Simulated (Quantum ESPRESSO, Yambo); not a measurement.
An input for Yambo 5.3.0 (HfS2 (1T monolayer)):

```
HF_and_locXC
gw0
dyson
ppa
em1d
rim_cut
rim_w
RandQpts= 3000000
RandGvec= 100 RL
CUTGeo= "slab z"
RandGvecW= 9 RL
EXXRLvcs= 50 Ry
VXCRLvcs= 200 Ry
Chimod= "HARTREE"
% BndsRnXp
 1 | 98 |
%
NGsBlkXp= 501 RL
% LongDrXp
 1 | 1 | 0 |
%
% GbndRnge
 1 | 98 |
%
DysSolver= "n"
ExtendOut
PPAPntXp= 27.21138 eV
% QPkrange
 1 | 1 | 11 | 14 |
 4 | 4 | 11 | 14 |
%
```

```sh
OMP_NUM_THREADS=2 mpirun -n 4 yambo -F gw9.in -J gw9 -C gw9 > gw9.log
```

The stored states that it reads are on a 6×6×1 mesh. The cell holds 3 atoms: 1 Hf and 2 S. Its edges and angles: a = 3.690 Å, b = 3.690 Å, c = 16.000 Å, α = 90.0°, β = 90.0°, γ = 120.0°. It derives from  (HfS2_1t-mono). Vacuum lies along c.

Question: Estimate wall time and host memory on 4 MPI ranks of AMD EPYC 7R43, shared host.

It took 2.8 min; on shared hardware allow 83 s to 5.5 min. Peak host memory was 2.2 GiB.

The screening grows as filled bands × empty bands × pairs of k points, times the square of the screening basis for the matrix.

[Paths, hosts, dates, memory and timing lines, banners, echoed tables and standing remarks are left out of the program output.]

[Logs are printed without paths, hosts, clocks, repeated set-up lines and the standing remarks that a program may print on its own settings, such as how far it seeks lower states.]

[Runs of the session that timed out or met a known fault of the program may be left out.]

[Hosts, paths, dates, database ids (printed as entryN), source tags and the programs' standing remarks are cut or masked in the printed files.]

[This study's Quantum ESPRESSO runs used version 7.5.]
